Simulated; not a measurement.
### Lattice dynamics of InF (model cell, started as NiAs type)

It takes space group P6_3/mmc (No. 194, hexagonal). Conventional cell: a = 3.178 Å, b = 3.178 Å, c = 7.535 Å, α = 90.00°, β = 90.00°, γ = 120.00°. In has 6 F at 2.63 Å nearest. Nearest to F lie 6 In at 2.63 Å. Farther neighbours and most contacts between anions are not listed.

```xyz
4
Lattice="3.1777 0.0000 0.0000 -1.5888 2.7520 0.0000 0.0000 0.0000 7.5355" Properties=species:S:1:pos:R:3 pbc="T T T"
In    0.0000    0.0000    0.0000
In    0.0000    0.0000    3.7677
F     0.0000    1.8346    1.8839
F     1.5888    0.9173    5.6516
```

* method: DFT LDA, scalar-relativistic, plane waves, PAW
* program: unnamed code
* settings of one run: cutoff 420 eV, 15×15×6 k-mesh, 3×3×2 q-mesh, Methfessel-Paxton occupations, smearing width 0.2 eV
* cost: 5 runs, 9.7 min in all on 4 threads of Arm Neoverse V2, shared host (the runs of this entry)
* notes: The structure was built from a prototype and need not be the compound’s stable phase. The program’s warnings: phonon interpolation lacks quadrupole term and vibrations at or below zero. With no gap, or one that is small against the smearing, the frequencies hang on the k mesh and the smearing, most of all near Kohn anomalies. The starting cell was built on a prototype and not taken from a measurement, so the phase need not exist. These are harmonic frequencies at zero temperature: anharmonic shifts, linewidths and thermal expansion are left out.
* space group after relaxation (within 0.01 Å): P6_3/mmc
* volume per atom: 16.5 Å³
* electronic character: no gap on this mesh
* highest optical mode at the zone centre (no LO-TO term): 209 cm⁻¹
* lowest optical zone-centre mode: -96.8 cm⁻¹
* lowest mode on the q mesh (acoustic modes at Γ apart): -108 cm⁻¹
* highest frequency on the path or at a solved wavevector: 225 cm⁻¹
* imaginary modes on the 3×3×2 q mesh: yes

Modes are clearly imaginary (beyond 10i cm⁻¹) at 6 of the 6 irreducible wavevectors, most at q = (0.333, 0.333, 0) (108.3i cm⁻¹), so this structure is not a minimum of the energy. The optical modes at Γ span -97 to 209 cm⁻¹ (negative means imaginary).

[Logs are printed without paths, hosts, clocks, repeated set-up lines and the standing remarks that a program may print on its own settings, such as how far it seeks lower states.]

[Hosts, paths, dates, database ids (printed as entryN), source tags and the programs' standing remarks are cut or masked in the printed files.]
